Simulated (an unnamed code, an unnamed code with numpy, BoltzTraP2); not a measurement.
## MgTlBr3 (invented, perovskite type): Seebeck coefficient, 900 K against p-type doping, fitted and tested on a withheld row

System: MgTlBr3 (invented, perovskite type), 1 Tl, 1 Mg and 3 Br in the cell, space group Pm-3m. Cell as run: a = 5.234, b = 5.234, c = 5.234 Å, angles 90.0, 90.0, 90.0°, 5 atoms. From the study “Band extrema and thermoelectric coefficients of MgTlBr3 (invented, perovskite type)”.

Method: DFT PBEsol, scalar-relativistic, plane waves, PAW (unnamed code). Settings shared by all rows: cutoff 420 eV. Semilocal functionals usually give gaps that are too small, and light masses that are too light along with them. Spin–orbit coupling is left out, which can shift and split bands of the heavier elements. The structure was built on a prototype and is not known to exist; its stability against other structures was not tested.

Boltzmann transport in rigid bands with a constant relaxation time, without phonon drag. Mean of the diagonal.

The table, with one value held back:

```
p-type doping (cm⁻³)  Seebeck coefficient, 900 K (μV/K)
            1.000e17                              996.7
            1.000e18                              798.3
            3.000e18                              703.6
            1.000e19                              599.9
            3.000e19                              505.2
            1.000e20                              401.6
            3.000e20                                  ?
            1.000e21                              205.5
```

Fit the rows given and predict the Seebeck coefficient, 900 K at p-type doping = 3.000e20 cm⁻³.

**Law.** For a non-degenerate semiconductor the Seebeck coefficient moves by (k/e) ln 10 = 198 μV/K for each decade of carriers, a straight line in log10 n. Only rows with |S| over 200 μV/K (a picked bound, near the onset of degeneracy) and past any maximum of |S| are used. In symbols, S = c0 + c1 log10 n, with Seebeck coefficient, 900 K in μV/K.

**Fit.** Least squares on 7 rows: the means are 18.9934 for log10 n and 601.543 for the value; the sums about the means are Sxx = 10.5008 and Sxy = -2078.43. So c1 = Sxy/Sxx = -197.932 and c0 = 601.543 − c1 × 18.9934 = 4360.94.

```
p-type doping (cm⁻³)  log10 n  computed     fit  computed − fit
            1.000e17       17     996.7  996.10            0.60
            1.000e18       18     798.3  798.16            0.14
            3.000e18   18.477     703.6  703.75           -0.15
            1.000e19       19     599.9  600.23           -0.33
            3.000e19   19.477     505.2  505.82           -0.62
            1.000e20       20     401.6  402.30           -0.70
            1.000e21       21     205.5  204.37            1.13
```

The slope is -198 μV/K a decade, 100 % of the non-degenerate 198.

**Prediction.** At p-type doping = 3.000e20 cm⁻³, log10 n = 20.477, so the law predicts 307.89 μV/K. The computed value is 307.4 μV/K, 0.49 below the prediction (0.2 % of it). The row lies between fitted rows, so this is an interpolation. The miss is smaller than the rms residual of the fit, 0.62.

Measured cost of this study's runs, whether or not they are used above (unnamed code, PBEsol, MgTlBr3, 5 atoms, k-mesh 4×4×4, cutoff 420 eV), all on 4 threads of AMD EPYC 7R13 (Zen 3), shared host:

| run | dense mesh | runs | wall time |
| --- | --- | --- | --- |
| SCF | – | 1 | 0.73 s |
| cell relaxation | – | 2 | 1.6 to 3.9 s each |
| SCF, dense-mesh levels and bands, from a saved state | 10×10×10 | 1 | 3.5 s |
| SCF and states at listed k-points, from a saved state | – | 1 | 5 s |

[Launcher and loader lines and one remark on files are left out of these logs.]

[Logs are printed without paths, hosts, clocks, repeated set-up lines and the standing remarks that a program may print on its own settings, such as how far it seeks lower states.]

[Hosts, paths, dates, database ids (printed as entryN), source tags and the programs' standing remarks are cut or masked in the printed files.]
